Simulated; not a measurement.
# Ir(111) / 1 layer Rh(111) / Ir(111): conductance against the plane-wave cutoff

A convergence study of Ir(111) / 1 layer Rh(111) / Ir(111) over the plane-wave cutoff.

Main program and level: unnamed code; plane-wave DFT, PBE, PAW files; ballistic transport by layer matching (Landauer), zero bias.

This is a report of a sequence of runs, with most program output left out.

### 1. Starting point

The cell holds 9 atoms: 8 Ir and 1 Rh. Its edges and angles: a = 2.715 Å, b = 2.715 Å, c = 19.888 Å, α = 90.0°, β = 90.0°, γ = 120.0°. It derives from Ir and Rh. Regions: lead, 8 atoms (8 Ir); films, 1 atom (1 Rh). The structure is stacked along c, and the current runs across the ab planes.

### 2. Rung 1

This rung of a ladder sets the plane-wave cutoff to 150 eV, coarser than advised. Energies from -0.27 to 0.27 eV in steps of 0.036 eV cover the slope of the Fermi function at 300 K, so the program can form a conductance.

File input.yaml:

```yaml
crystal:
  lattice:
    - [2.7148657757, 0.0, 0.0]
    - [-1.3574328878, 2.3511427296, 0.0]
    - [0.0, 0.0, 19.8878267374]
  atoms:
    - { symbol: Ir, position: [0.0, 0.0, 0.0557295338] }
    - { symbol: Ir, position: [0.3333333333, 0.6666666667, 0.1671886013] }
    - { symbol: Ir, position: [0.6666666667, 0.3333333333, 0.2786476688] }
    - { symbol: Ir, position: [0.0, 0.0, 0.3901067364] }
    - { symbol: Rh, position: [0.3333333333, 0.6666666667, 0.5] }
    - { symbol: Ir, position: [0.6666666667, 0.3333333333, 0.6098932636] }
    - { symbol: Ir, position: [0.0, 0.0, 0.7213523312] }
    - { symbol: Ir, position: [0.3333333333, 0.6666666667, 0.8328113987] }
    - { symbol: Ir, position: [0.6666666667, 0.3333333333, 0.9442704662] }
kpoints:
  mp_grid: { grid: [13, 13, 2] }
hamiltonian:
  xc: pbe
scf:
  occupations: { method: fermi_dirac, width: 0.1 }
output:
  transmission:
    leads: [[0, 1]]
    kmesh: [20, 20]
    e_range: [-0.27, 0.27]
    de: 0.036
basis:
  ecutwfc: 150
```

On the command line:

```sh
> dft run input.yaml --threads 4 --pin off --max-ram 8192MiB --backend cpu --events-out ev --progress --plain --runs-dir out
```

Elapsed: 4.2 s, on 4 threads of Arm Neoverse V2, shared host; peak memory 0.42 GiB; 15 s of CPU time.

The run finished; it serves as a test, and its numbers are not taken as the result.

### 3. Rung 2

This rung of a ladder sets the plane-wave cutoff to 200 eV, coarser than advised.

Edit input.yaml of step 2 so:

```diff
@@ -28,2 +28,2 @@
 basis:
-  ecutwfc: 150
+  ecutwfc: 200
```

Elapsed: 7.1 s, on 4 threads; peak memory 0.47 GiB; 24 s of CPU time.

The run finished; it serves as a test, and its numbers are not taken as the result.

### 4. Rung 3

This rung of a ladder sets the plane-wave cutoff to 250 eV, coarser than advised.

Edit input.yaml of step 3 so:

```diff
@@ -28,2 +28,2 @@
 basis:
-  ecutwfc: 200
+  ecutwfc: 250
```

Run time: 10 s. Hardware: 4 threads; peak memory 0.52 GiB.

The run finished; it serves as a test, and its numbers are not taken as the result.

### 5. Rung 4

This rung of a ladder sets the plane-wave cutoff to 300 eV, coarser than advised.

Edit input.yaml of step 4 so:

```diff
@@ -28,2 +28,2 @@
 basis:
-  ecutwfc: 250
+  ecutwfc: 300
```

Wall time 11 s (4 threads); peak memory 0.57 GiB; 38 s of CPU time.

The run finished; it serves as a test, and its numbers are not taken as the result.

### 6. Rung 5

This rung of a ladder sets the plane-wave cutoff to 360 eV, coarser than advised.

Edit input.yaml of step 5 so:

```diff
@@ -28,2 +28,2 @@
 basis:
-  ecutwfc: 300
+  ecutwfc: 360
```

The job ended after 14 s (4 threads; peak memory 0.64 GiB; 50 s of CPU time).

The run finished; it serves as a test, and its numbers are not taken as the result.

### 7. Rung 6

This rung of a ladder sets the plane-wave cutoff to 420 eV.

Edit input.yaml of step 6 so:

```diff
@@ -28,2 +28,2 @@
 basis:
-  ecutwfc: 360
+  ecutwfc: 420
```

The job ended after 18 s (4 threads; peak memory 0.73 GiB).

Numbers from this step:

```
free energy                                                                : -101885.4550 eV
energy at zero smearing                                                    : -101885.3011 eV
Fermi energy                                                               : 25.44 eV
cell area                                                                  : 6.383 Å²
step of the lead's potential                                               : 2.5 meV
ballistic conductance of the lead                                          : 1.79e15 S/m²
estimated errors of the lead's conductance                                 : 0, 5.6, 0.3 % (band edges, k-mesh, distance from neutral)
lead conductance per cell                                                  : 1.476 G₀
conductance of the junction                                                : 1.72e15 S/m²
junction conductance per cell                                              : 1.415 G₀
estimated errors of the junction's conductance                             : 0.1, 0, 5.6, 0.4, 0.1 % (energy step, band edges, k-mesh, leads' steps, distance from neutral)
area resistance that the stack adds (contact term taken off, spin by spin) : 0.02390 fΩ m²
```

Per spin. Table of transmission, zone mean by energy, zero at the Fermi level:

| energy (eV) | transmission, zone mean |
| --- | --- |
| -0.270 | 1.51 |
| -0.234 | 1.53 |
| -0.198 | 1.47 |
| -0.162 | 1.44 |
| -0.126 | 1.40 |
| -0.090 | 1.40 |
| -0.054 | 1.42 |
| -0.018 | 1.42 |
| 0.018 | 1.39 |
| 0.054 | 1.45 |
| 0.090 | 1.46 |
| 0.126 | 1.46 |
| 0.162 | 1.52 |
| 0.198 | 1.55 |
| 0.234 | 1.53 |
| 0.270 | 1.55 |

The lead's potential steps by 2.5 meV from period to period, small in itself. The program estimates the junction's conductance to 5.6 % from the k-mesh, 0.1 % from the leads' distance from neutral and 0.4 % from their steps.

### 8. Rung 7

This rung of a ladder sets the plane-wave cutoff to 500 eV.

Edit input.yaml of step 7 so:

```diff
@@ -28,2 +28,2 @@
 basis:
-  ecutwfc: 420
+  ecutwfc: 500
```

It took 24 s on 4 threads; peak memory 0.82 GiB.

This step gave:

* free energy: -101885.4768 eV
* energy at zero smearing: -101885.3230 eV
* area resistance that the stack adds (contact term taken off, spin by spin): 0.0239 fΩ m²

Per spin. Transmission, zone mean against energy, zero at the Fermi level:

(Unchanged from step 7.)

The conductance of the junction is 1.7e15 S/m², 0.0058 % under the 1.7e15 S/m² of the last finished run, within the error estimates, leads' steps apart, of 5.6 and 5.6 %.

### 9. Rung 8

This rung of a ladder sets the plane-wave cutoff to 600 eV.

Edit input.yaml of step 8 so:

```diff
@@ -28,2 +28,2 @@
 basis:
-  ecutwfc: 500
+  ecutwfc: 600
```

Wall time 32 s (4 threads); peak memory 1 GiB.

Numbers from this step:

```
free energy                                                                : -101885.4812 eV
energy at zero smearing                                                    : -101885.3274 eV
area resistance that the stack adds (contact term taken off, spin by spin) : 0.02390 fΩ m²
```

The conductance of the junction is 1.7e15 S/m², 0.0058 % under the 1.7e15 S/m² of the last finished run, within the error estimates, leads' steps apart, of 5.6 and 5.6 %.

### 10. All levels side by side

Times are for 4 threads of Arm Neoverse V2, shared host. The runs compared:

| no. | rung (eV) | conductance of the junction (S/m²) | area resistance that the stack adds (contact term taken off, spin by spin) (fΩ m²) | time | memory (GiB) |
| --- | --- | --- | --- | --- | --- |
| 1 | 420 | 1.72e15 | 0.02390 | 18 s | 0.73 |
| 2 | 500 | 1.72e15 | 0.0239 | 24 s | 0.82 |
| 3 | 600 | 1.72e15 | 0.02390 | 32 s | 1 |

The runs together. Table of transmission, zone mean, 420 = 500 = 600 by energy, zero at the Fermi level:

| energy (eV) | transmission, zone mean, 420 = 500 = 600 |
| --- | --- |
| -0.270 | 1.51 |
| -0.234 | 1.53 |
| -0.198 | 1.47 |
| -0.162 | 1.44 |
| -0.126 | 1.40 |
| -0.090 | 1.40 |
| -0.054 | 1.42 |
| -0.018 | 1.42 |
| 0.018 | 1.39 |
| 0.054 | 1.45 |
| 0.090 | 1.46 |
| 0.126 | 1.46 |
| 0.162 | 1.52 |
| 0.198 | 1.55 |
| 0.234 | 1.53 |
| 0.270 | 1.55 |

### 11. Outcome

```
conductance, plane-wave cutoff 420 : 1.718×10¹⁵ S/m²
conductance, plane-wave cutoff 500 : 1.718×10¹⁵ S/m²
conductance, plane-wave cutoff 600 : 1.718×10¹⁵ S/m²
```

**Reading.** Over the ladder the conductance spans 153 %. Distance from the last rung (600, 32 s): 150: 59 % in 4.2 s; 200: 9.1 % in 7.1 s; 250: 3.7 % in 10 s; 300: 0.12 % in 11 s; 360: 0.012 % in 14 s; 420: 0.012 % in 18 s; 500: 0.0058 % in 24 s. From 300 on, every rung lies within 2 % of the last, at 35 % of its time. That rung is coarser than advised, so other results of it aren't to be trusted. The area resistance, a difference of two terms and so more sensitive, spans 0.0239 to 0.0239 fΩ m² over the rungs at advised settings. The last rung is a reference, not a proven limit, and errors from the settings that all rungs share don't show in this ladder. Spin-orbit coupling is left out, which matters for Ir. Rh(111) is stretched by 0.95 % in plane to fit Ir(111).

[Logs are printed without paths, hosts, clocks, repeated set-up lines and the standing remarks that a program may print on its own settings, such as how far it seeks lower states.]

[Hosts, paths, dates, database ids (printed as entryN), source tags and the programs' standing remarks are cut or masked in the printed files.]
